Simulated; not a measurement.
## A low-energy model for FeI2 (1T sheet): bands, U and J

Wanted: the parameters of a Hubbard-Kanamori model for FeI2 (1T sheet).

Method: non-magnetic PBEsol, then constrained RPA, plane waves, PAW.

## (1) Starting point

The cell holds 3 atoms: 1 Fe and 2 I. Cell: a = 3.790 Å, b = 3.790 Å, c = 30.583 Å, α = 90.0°, β = 90.0°, γ = 120.0°. Vacuum lies along c.

The structure was relaxed with PBEsol. The structure was generated from a model, not taken from a measurement. The runs that relaxed it are not among those shown. The program's search for lower electronic states was switched off, so nothing shows that the state found is the lowest. Spin-orbit coupling is left out unless a step names it. The default PAW set here is soft_2. Its files were made with PBE. The Coulomb interaction is cut off across the vacuum.

## (2) PBEsol bands and orbital weights

This step: DFT, PBEsol, plane waves, PAW.

File input.yaml:

```yaml
crystal:
  lattice:
    - [0.0, 2.67961577, 2.67961577]
    - [2.67961577, -2.67961577, 0.0]
    - [17.65698339, 17.65698339, -17.65698339]
  atoms:
    - { symbol: Fe, position: [0.0, 0.0, 0.3170311585] }
    - { symbol: I, position: [0.3333333333, 0.6666666667, 0.3614198323] }
    - { symbol: I, position: [0.6666666667, 0.3333333333, 0.2726424846] }
  periodic: [true, true, false]
kpoints:
  mp_grid: { grid: [6, 6, 1] }
  band_path:
    path:
      - [0.0, 0.0, 0.0]
      - [0.5, 0.0, 0.0]
      - [0.33333333, 0.33333333, 0.0]
      - [0.0, 0.0, 0.0]
    npoints: 10
hamiltonian:
  xc: pbesol
scf:
  occupations: { method: gaussian, width: 0.08 }
  n_extra_bands: 19
  max_iter: 150
  lower_state_search: "off"
output:
  eigenvalues: true
  forces: true
  stress: true
  fatbands: true
  write_density: true
  write_potential: true
  elf: true
  volumetric_format: npy
```

Launch:

```sh
> dft run input.yaml --threads 4 --pin off --max-ram 14745MiB --backend cpu --events-out ev --progress --plain --runs-dir out
```

Numbers of over 12 decimals in the logs are rounded to 6 here.

Log:

```text
scf.n_extra_bands = 19 over 25 filled bands (N_el = 50.0): the run solves 44 bands
Engine: dft, aarch64-unknown-linux-gnu
Pseudopotentials: kind: paw
Pseudopotential: Fe, paw, valence charge 16, recommended cutoff 420 eV (normal), Fe.paw
Pseudopotential: I, paw, valence charge 17, recommended cutoff 420 eV (normal), I.paw
Functional definition: PBEsol
  exchange = pbesol_x
  correlation = pbesol_c
Crystal: 3 atoms, lattice volume = 380.349 Å³
Basis set: ecut = 420 eV, 7459 PW (Γ), exchange–correlation on 54×54×432 points (8 copies of the dense FFT grid, shifted against one another)
Bands: 44, of which v1, the nominal top of the filled ones, is band 25 counted from 1 (24 counted from 0)
Symmetry: 12 space group operations
Space group: P-3m1 (ITA 164), of the structure as read, at distance tolerance 7.2e-5 Å
k-points: 7 of 36
Non-local potential: Fe, projectors of the file, l = 0: 3, l = 1: 2, l = 2: 3, l = 3: 1
Non-local potential: I, projectors of the file, l = 0: 2, l = 1: 2, l = 2: 2, l = 3: 2
PAW form: soft (Blöchl's): semilocal exchange-correlation on the pseudo side does not see the compensation charge
PAW frozen core: Fe, regenerated for the run's functional, and the local potential with it (the file was generated under x = pbe(κ = 0.804, μ = 0.219515), c = pbe(β = 0.066725))
PAW frozen core: I, regenerated for the run's functional, and the local potential with it (the file was generated under x = pbe(κ = 0.804, μ = 0.219515), c = pbe(β = 0.066725))
PAW one-centre angular grid: Fe, 590 points (default); XC on 64 Gauss nodes
PAW one-centre angular grid: I, 590 points (default); XC on 64 Gauss nodes
Initial density: superposition of atomic densities (neutral atoms: chi_scale 0, normalization atom), corrected by the library's trained network
Initial wavefunctions: pseudopotential atomic-orbital guess
Functional: x = pbesol(κ = 0.804, μ = 0.123457), c = pbesol(β = 0.046)
SCF iter   1: F=—  HF=-19313.332607 eV  |F-HF|=—  |Δ(HF+E_count)|=         —  Δρ=5.40e-3  dr2=5.87e-2  ethr=1.77e-3  ⟨swp⟩=12.7  Hψ=2171  notcnv=0  defer=55
preconditioner: auto → Resta (q_TF=auto, 1.945 Å⁻¹)  ε∞=1.6  [insulator: Δε(μ)=0.765 eV  Ē_g=11.707 eV  σ=0.080 eV  W_gap=1.00  n_scr=36 (ndim 8)  ℏωp=8.9 eV  f_vac=0.780  D(μ)=0.00/eV (n_scr^D=0)  ε∞_Penn≈1.6  vacuum switching on, ρ_ref=9.9e-3 e/Å³]
SCF iter   2: F=—  HF=-19313.347972 eV  |F-HF|=—  |Δ(HF+E_count)|=   1.54e-2  Δρ=8.63e-3  dr2=3.14e-1  ethr=1.17e-4  ⟨swp⟩=3.0  Hψ=673  notcnv=0  defer=82
SCF iter   3: F=—  HF=-19313.322247 eV  |F-HF|=—  |Δ(HF+E_count)|=   2.57e-2  Δρ=3.84e-3  dr2=6.00e-2  ethr=1.17e-4  ⟨swp⟩=2.9  Hψ=468  notcnv=0  defer=82
SCF iter   4: F=—  HF=-19313.317028 eV  |F-HF|=—  |Δ(HF+E_count)|=   5.22e-3  Δρ=9.20e-4  dr2=3.15e-3  ethr=1.17e-4  ⟨swp⟩=2.6  Hψ=454  notcnv=0  defer=82
SCF iter   5: F=—  HF=-19313.316855 eV  |F-HF|=—  |Δ(HF+E_count)|=   1.73e-4  Δρ=3.58e-4  dr2=4.57e-4  ethr=6.29e-6  ⟨swp⟩=2.3  Hψ=337  notcnv=0  defer=82
SCF iter   6: F=—  HF=-19313.316844 eV  |F-HF|=—  |Δ(HF+E_count)|=   1.12e-5  Δρ=2.40e-5  dr2=1.81e-6  ethr=9.14e-7  ⟨swp⟩=2.7  Hψ=333  notcnv=0  defer=82
SCF iter   7: F=—  HF=-19313.316916 eV  |F-HF|=—  |Δ(HF+E_count)|=   7.19e-5  Δρ=1.40e-5  dr2=5.30e-7  ethr=3.62e-9  ⟨swp⟩=4.0  Hψ=585  notcnv=0  defer=83
iter 8 met the thresholds in force, and the SCF goes on: an eigenvalue changes by 10.74 meV, over its tolerance of 10.00 meV (output.eigenvalues, Limitations)
SCF iter   8: F=-19313.316916 eV  HF=-19313.316916 eV  |F-HF|=5.39e-8  |Δ(HF+E_count)|=   2.00e-7  Δρ=3.80e-6  dr2=4.59e-8  ethr=2.00e-10  ⟨swp⟩=32.6  Hψ=3988  notcnv=0
SCF iter   9: F=-19313.316916 eV  HF=-19313.316916 eV  |F-HF|=1.25e-8  |Δ(HF+E_count)|=   7.35e-8  Δρ=9.57e-7  dr2=3.54e-9  ethr=9.18e-11  ⟨swp⟩=15.7  Hψ=2289  notcnv=0
SCF 1 converged in 9 iterations: F = -19313.316916 eV  dr2 = 3.54e-9
  greatest PAW one-centre occupation: 1.001 electrons in one spin orbital (limit 2), on the Fe atom at site 0 (counted from 0), in its partial waves of l = 1
NSCF: frozen V_eff on 31 k-points
SCF converged after 9 iterations
an eigenvalue changed by more than its tolerance at an iteration that met the thresholds in force, so the SCF went on 1 time: the last check found none over its tolerance
Free energy (F): -19313.316916 eV
Harris-Foulkes:  -19313.316916 eV  (|F-HF|=1.25e-8)
Internal energy: -19313.316916 eV  (E = F + TS)
E sigma→0 (E₀):  -19313.316916 eV
Fermi energy:    -4.031033 eV
--- Per-component energies (eV) ---
  E_band       = -1726.178452
  E_kinetic    = 735.962734
  E_local      = -119563.225687  (includes V_loc(G=0)·N_el)
  E_nonlocal   = 44.610460
  E_hartree    = 59300.181854
  E_xc         = -372.130258
  E_vxc        = -409.274571  (∫ρ·V_xc dr)
  E_paw        = -10810.051932  (= ΣΔE_a)
  E_vpaw       = -1134.621462  (= ΣTr[D̂ρ^β])
  E_aug_tail   = 0.000876  (compensation charges beyond the density's cutoff)
  E_ewald      = 51350.331550
  E_core_change = 1.003486  (= ΣΔE_core)
  E_smearing   = -0.000000  (= −TS)
  E_closure    = 0.000000  (closes the sum)
  Σ components = -19313.316916   (vs F -19313.316916, Δ=0.00e0)
--- Forces (eV/Å), atoms counted from 1 ---
  atom   1  Fe     0.00000000     0.00000000     0.00000000
  atom   2  I      0.00264347     0.00264347    -0.00264347
  atom   3  I     -0.00264347    -0.00264347     0.00264347
  max |Σ_I F_I| component: 2.17e-18 eV/Å
--- 2D stress c σ (N/m, compression-positive) ---
        0.015169      -0.007584       0.007584
       -0.007584       0.015169       0.007584
        0.007584       0.007584       0.015169
  P = ½ c Tr σ = 0.0228 N/m
--- Band table (eV; the first three rows and the last of 7) ---
  k-point 0: bands = [... 21 lower, -5.6916, -5.1846, -5.1846, -4.6807, -2.7513, -2.7513, -0.7756 (-0.7762°), -0.5929 (-0.5935°), ... 15 higher]
  k-point 1: bands = [... 21 lower, -6.1681, -5.0846, -4.6865, -4.4295, -3.5709, -3.0017, -0.2872 (-0.2881°), -0.0910 (-0.0935°), ... 15 higher]
  k-point 2: bands = [... 21 lower, -6.7412, -5.1809, -4.6583, -4.5202, -3.4108, -3.0509, -0.7982, 0.5048 (0.5048°), ... 15 higher]
  k-point 6: bands = [... 21 lower, -7.5292, -4.9956, -4.5554, -4.5554, -3.5621, -3.5621, 0.2691, 1.7642, ... 15 higher]
  ° read free of the cell's end (the report's vacuum.weakly_bound_levels)
```

Wall time 13 s (4 threads of Arm Neoverse V1, shared host); peak memory 0.8 GiB.

Reading the cycles: dr2 is the Hartree energy of the density residual (eV), the measure of convergence; HF is the Harris–Foulkes estimate of the energy, which meets the free energy F at convergence.

Numbers from this step:

```
filled bands         : 25
gap                  : 0.6766 eV
valence top at       : k = (0.200, 0.000, 0.000)
conduction bottom at : k = (0.233, 0.233, 0.000)
least direct gap     : 0.7511 eV
```

The gap is indirect, with the least direct gap 0.07 eV higher.

Electronic bands along the path, in eV, zero at the Fermi level:

| point | band 22 | band 23 | band 24 | band 25 | band 26 | band 27 | band 28 | band 29 |
| --- | --- | --- | --- | --- | --- | --- | --- | --- |
| Γ | -1.66 | -1.15 | -1.15 | -0.65 | 1.28 | 1.28 | 3.26 | 3.44 |
| halfway | -2.28 | -1.11 | -0.58 | -0.39 | 0.38 | 0.96 | 3.64 | 4.31 |
| M | -3.56 | -1.19 | -0.73 | -0.71 | 0.97 | 1.05 | 3.03 | 4.25 |
| halfway | -3.46 | -0.96 | -0.66 | -0.62 | 0.53 | 0.82 | 3.87 | 5.33 |
| K | -3.50 | -0.96 | -0.52 | -0.52 | 0.47 | 0.47 | 4.30 | 5.80 |
| halfway | -2.37 | -0.93 | -0.53 | -0.47 | 0.40 | 0.65 | 4.33 | 4.42 |
| Γ | -1.66 | -1.15 | -1.15 | -0.65 | 1.28 | 1.28 | 3.26 | 3.44 |

Of the projections kept (Fe 3d, I 5p), the largest for each band there; the rest of the weight can lie on other orbitals:

| point | band 22 | band 23 | band 24 | band 25 | band 26 | band 27 | band 28 | band 29 |
| --- | --- | --- | --- | --- | --- | --- | --- | --- |
| Γ | I 5p 0.98 | Fe 3d 0.96 | Fe 3d 0.96 | Fe 3d 0.86 | Fe 3d 0.53 | Fe 3d 0.53 | I 5p 0.03 | - |
| M | I 5p 0.98 | Fe 3d 0.86 | Fe 3d 0.98 | Fe 3d 0.93 | Fe 3d 0.62 | Fe 3d 0.56 | I 5p 0.18 | I 5p 0.01 |
| K | I 5p 0.72 | Fe 3d 0.95 | Fe 3d 0.91 | Fe 3d 0.91 | Fe 3d 0.65 | Fe 3d 0.65 | I 5p 0.17 | Fe 3d 0.02 |
| Γ | I 5p 0.98 | Fe 3d 0.96 | Fe 3d 0.96 | Fe 3d 0.86 | Fe 3d 0.53 | Fe 3d 0.53 | I 5p 0.03 | - |

ELF in the ca plane at fractional y = 0.000, with atoms of Fe within 0.2 Å of it. It is the smooth field of the valence electrons, not physical close to the nuclei.

Values, 6 rows by 16 columns, each cell a mean:
```
0.00 0.00 0.00 0.00 0.00 0.01 0.07 0.20 0.47 0.30 0.17 0.03 0.00 0.00 0.00 0.00
0.00 0.00 0.00 0.00 0.01 0.09 0.38 0.52 0.23 0.34 0.51 0.25 0.03 0.00 0.00 0.00
0.00 0.00 0.00 0.00 0.02 0.26 0.66 0.62 0.32 0.49 0.66 0.55 0.11 0.01 0.00 0.00
0.00 0.00 0.00 0.00 0.01 0.21 0.61 0.63 0.31 0.48 0.65 0.48 0.09 0.00 0.00 0.00
0.00 0.00 0.00 0.00 0.00 0.05 0.25 0.39 0.24 0.26 0.39 0.15 0.02 0.00 0.00 0.00
0.00 0.00 0.00 0.00 0.00 0.01 0.05 0.19 0.61 0.39 0.13 0.02 0.00 0.00 0.00 0.00
```
Columns run along c (16.0 Å, from fractional 0.03 to 0.56 of the cell), rows up along a (3.8 Å). Atoms in or near the plane, at fractional coordinates: Fe at (0.32, 0.00).

Electrostatic potential energy in the ca plane at fractional y = 0.000, with atoms of Fe within 0.2 Å of it. With pseudopotentials it is smooth inside the atoms' cores, unlike the true potential.

Values in eV, 6 rows by 16 columns, each cell a mean:
```
  0   0   0   0   0   0  -1  -4 -27 -19  -2   0   0   0   0   0
  0   0   0   0   0   0  -2  -5  -9  -7  -4  -1   0   0   0   0
  0   0   0   0   0   0  -4 -11  -4  -7 -10  -2   0   0   0   0
  0   0   0   0   0   0  -4  -9  -4  -6  -8  -1   0   0   0   0
  0   0   0   0   0   0  -1  -4 -16 -10  -3  -1   0   0   0   0
  0   0   0   0   0   0   0  -5 -28 -20  -1   0   0   0   0   0
```
Columns run along c (16.0 Å, from fractional 0.03 to 0.56 of the cell; values clipped at the 3rd and 97th percentile), rows up along a (3.8 Å). Atoms in or near the plane, at fractional coordinates: Fe at (0.32, 0.00).

## (3) Constrained RPA: Fe eg, bands c1 to c2, 6×6×1 mesh, medium accuracy

Constrained RPA screens the interaction with every transition except those inside the target bands, which a later many-body model would treat itself.

This step: constrained RPA on PBEsol, plane waves, PAW.

input.yaml, the sections that differ from step 2:

```yaml
kpoints:
  mp_grid: { grid: [6, 6, 1] }
output:
  crpa:
    kmesh: [6, 6, 1]
    target_bands: [c1, c2]
    projections: [{ species: Fe, l: d, shell: 3, orbitals: [dz2, dx2-y2] }]
  local_orbitals:
    kmesh: [12, 12, 1]
    orbitals: [{ species: Fe, l: d, shell: 3, orbitals: [dz2, dx2-y2] }]
    window: { bands: [c1, c2] }
    seedname: lo
# crystal, hamiltonian, scf: as in step 2
```

Log:

```text
[...]
Crystal: 3 atoms, lattice volume = 380.349 Å³
Basis set: ecut = 420 eV, 7459 PW (Γ)
Bands: 44, of which v1, the nominal top of the filled ones, is band 25 counted from 1 (24 counted from 0)
Symmetry: 12 space group operations
[...]
k-points: 7 of 36
[...]
SCF iter   1: F=—  HF=-19313.332699 eV  |F-HF|=—  |Δ(HF+E_count)|=         —  Δρ=5.40e-3  dr2=5.87e-2  ethr=1.77e-3  ⟨swp⟩=12.7  Hψ=2171  notcnv=0  defer=55
[...]
SCF iter   8: F=-19313.316923 eV  HF=-19313.316923 eV  |F-HF|=1.60e-8  |Δ(HF+E_count)|=   3.25e-7  Δρ=3.86e-6  dr2=4.66e-8  ethr=2.00e-10  ⟨swp⟩=22.7  Hψ=2689  notcnv=0
SCF 1 converged in 8 iterations: F = -19313.316923 eV  dr2 = 4.66e-8
[...]
NSCF: frozen V_eff on 22 k-points
[...]
cRPA screening: q 1/36
cRPA screening: q 2/36
cRPA screening: q 8/36 (q-point 3)
cRPA screening: q 14/36 (q-point 4)
cRPA screening: q 17/36 (q-point 8)
cRPA screening: q 23/36 (q-point 9)
cRPA screening: q 35/36 (q-point 15)
SCF converged after 8 iterations
Free energy (F): -19313.316923 eV
[...]
Internal energy: -19313.316923 eV  (E = F + TS)
E sigma→0 (E₀):  -19313.316923 eV
Fermi energy:    -4.031095 eV
[...]
--- Band table (eV; the first three rows and the last of 7) ---
  k-point 0: bands = [... 21 lower, -5.6915, -5.1847, -5.1847, -4.6808, -2.7513, -2.7513, -0.7741 (-0.7746°), -0.5922 (-0.5928°), ... 15 higher]
  k-point 1: bands = [... 21 lower, -6.1681, -5.0847, -4.6865, -4.4296, -3.5709, -3.0017, -0.2855 (-0.2865°), -0.0896 (-0.0923°), ... 15 higher]
  k-point 2: bands = [... 21 lower, -6.7412, -5.1810, -4.6583, -4.5203, -3.4109, -3.0510, -0.7981, 0.5055 (0.5055°), ... 15 higher]
  k-point 6: bands = [... 21 lower, -7.5292, -4.9957, -4.5554, -4.5554, -3.5621, -3.5621, 0.2691, 1.7644, ... 15 higher]
  ° read free of the cell's end (the report's vacuum.weakly_bound_levels)
  °? not known for the slab's own: over its row's bound_up_to_ev there, or no deeper under its free states than its continued_xc_part_ev in size
--- cRPA (band scheme, projected local orbitals): target bands 26..27 (1-based), 2 Wannier function(s), 6×6×1 mesh, 54 bands' worth read of 59 solved, ecut_chi 136.0 eV, v(q+G=0) probe_charge, pair densities all_electron ---
  bands read: the sum over 54 bands ends inside a degenerate multiplet in 3 slots, whose members it reads at an even weight; the widest, k=0: bands 54 to 55 (counted from 1) at 1/2 each
  χ-basis size per q: N_G = 1342..1427
  window electrons = 0.0000, filled by tetrahedron_uncorrected; constrained ε̄⁻¹(q = 0, 0) head = 0.458156; min gauge Gram eig = 0.4336
  Kanamori averages over each shell's own Wannier functions (sites counted from 0, functions from 1):
    Site 0, 3D, 2 of 5 d orbitals (Wannier functions 1, 2; wannier90's mr 1, 4):
      screened: U = 1.6435 eV, U' = 1.1052 eV, J = 0.2692 eV
      screened, to within: U = 2.9e-3 eV, U' = 2.9e-3 eV, J = 5.5e-4 eV
      bare: V = 12.1836 eV, V' = 11.2213 eV, J = 0.4811 eV
  Hermiticity witness max|P − P†| over intra, direct and exchange elements: 5.33e-15 eV (screened), 1.86e-17 eV (bare)
  Reality witness max|Im| over intra, direct and exchange elements: 6.48e-16 eV (screened), 1.94e-17 eV (bare)
```

Elapsed: 5.8 min, on 4 threads; peak memory 2.1 GiB; 22 min of CPU time.

This step gave:

* U: 1.643 eV
* U prime (inter-orbital): 1.105 eV
* J: 0.2692 eV
* bare V: 12.18 eV
* bare J: 0.4811 eV
* stated bound on U: 0.002890 eV
* U over bare V: 0.1349
* electrons in the window: 0
* head of the constrained inverse dielectric matrix: 0.4582
* least eigenvalue of the projection's overlap: 0.4336
* target functions: 2
* bands in the sums: 54
* r.m.s. miss of the model bands: 0.001088 eV
* width of the target bands: 0.9851 eV
* weight of the projected orbitals in the window: 0.6020

On the Fe eg shell, screening brings the on-site interaction from 12.2 eV down to U = 1.64 eV.

Kanamori averages over each shell's functions. Crpa shells, by row:

| site | element | shell | orbitals | U (eV) | U' (eV) | J (eV) | bare V (eV) | bare V' (eV) | bare J (eV) | bound on U (eV) |
| --- | --- | --- | --- | --- | --- | --- | --- | --- | --- | --- |
| 1 | Fe | 3D | 2 | 1.643 | 1.105 | 0.2692 | 12.18 | 11.22 | 0.4811 | 0.00289 |

Density-density elements U_iijj, eV. U matrix, by row:

| orbital | Fe1 dz2 | Fe1 dx2-y2 |
| --- | --- | --- |
| Fe1 dz2 | 1.643 | 1.105 |
| Fe1 dx2-y2 | 1.105 | 1.643 |

Exchange elements U_ijji, eV. J matrix, by row:

| orbital | Fe1 dz2 | Fe1 dx2-y2 |
| --- | --- | --- |
| Fe1 dz2 | - | 0.269 |
| Fe1 dx2-y2 | 0.269 | - |

Projected local orbitals of the target window. Electronic bands along the path, in eV, zero at the Fermi level; # counts the bands kept:

| point | #1 | #2 |
| --- | --- | --- |
| Γ | 1.28 | 1.28 |
| halfway | 0.38 | 0.96 |
| M | 0.97 | 1.05 |
| halfway | 0.53 | 0.82 |
| K | 0.47 | 0.47 |
| halfway | 0.40 | 0.65 |
| Γ | 1.28 | 1.28 |

The same for Kohn-Sham, solved directly:

| point | #1 | #2 |
| --- | --- | --- |
| Γ | 1.28 | 1.28 |
| M | 0.97 | 1.05 |
| K | 0.47 | 0.47 |
| Γ | 1.28 | 1.28 |

The first set of electronic bands as a text plot (rows in eV):

```
    1.3 |***                                                    *
    1.2 |                                                    ***
    1.2 |   **
    1.1 | **
    1.1 |                                                    ***
    1.1 |     **          ****                             **
    1.0 |               **    *
    1.0 |       ********    ***
    0.9 |                 **   ***
    0.9 |                      *  *
    0.8 |               **                     ***       **
    0.8 |   **                     *              **
    0.8 |                       **  *        **            **
    0.7 |
    0.7 |             **             *
    0.6 |                         *                 **
    0.6 |                             **   **
    0.6 |                                             *****
    0.5 |     **    **             *    *             ***
    0.5 |                                **
    0.4 |                           *
    0.4 |                            ****           **
    0.4 |       ****                       **
    0.3 |                                    *******
         Γ                   M           K                      Γ
```

Onsite levels, by row:

| orbital | level less Fermi level (eV) |
| --- | --- |
| Fe1 dz2 | 0.7079 |
| Fe1 dx2-y2 | 0.7079 |

Largest distinct elements between sites. Hoppings, by row:

| from | to | cell | distance (Å) | t (eV) |
| --- | --- | --- | --- | --- |
| Fe1 dx2-y2 | Fe1 dx2-y2 | 0 -2 0 | 7.579 | 0.1281 |
| Fe1 dz2 | Fe1 dz2 | 2 0 0 | 7.579 | 0.0937 |
| Fe1 dz2 | Fe1 dx2-y2 | 2 0 0 | 7.579 | 0.0596 |
| Fe1 dx2-y2 | Fe1 dx2-y2 | 0 -3 0 | 11.37 | 0.0276 |
| Fe1 dz2 | Fe1 dz2 | 0 -1 0 | 3.79 | 0.0265 |
| Fe1 dx2-y2 | Fe1 dx2-y2 | 2 2 0 | 7.579 | 0.025 |
| Fe1 dx2-y2 | Fe1 dx2-y2 | 1 1 0 | 3.79 | 0.022 |
| Fe1 dz2 | Fe1 dz2 | 3 3 0 | 11.37 | 0.0196 |
| Fe1 dz2 | Fe1 dx2-y2 | 3 3 0 | 11.37 | -0.0138 |
| Fe1 dz2 | Fe1 dz2 | -2 -1 0 | 6.564 | -0.0131 |
| Fe1 dz2 | Fe1 dz2 | -1 0 0 | 3.79 | 0.0131 |
| Fe1 dx2-y2 | Fe1 dx2-y2 | 1 -2 0 | 10.03 | 0.0101 |

(Part 1 of 2 ends here.)

[Paths, hosts, dates, memory and timing lines, banners, echoed tables and standing remarks are left out of the program output.]

[Logs are printed without paths, hosts, clocks, repeated set-up lines and the standing remarks that a program may print on its own settings, such as how far it seeks lower states.]

[Runs of the session that timed out or met a known fault of the program may be left out.]

[Hosts, paths, dates, database ids (printed as entryN), source tags and the programs' standing remarks are cut or masked in the printed files.]
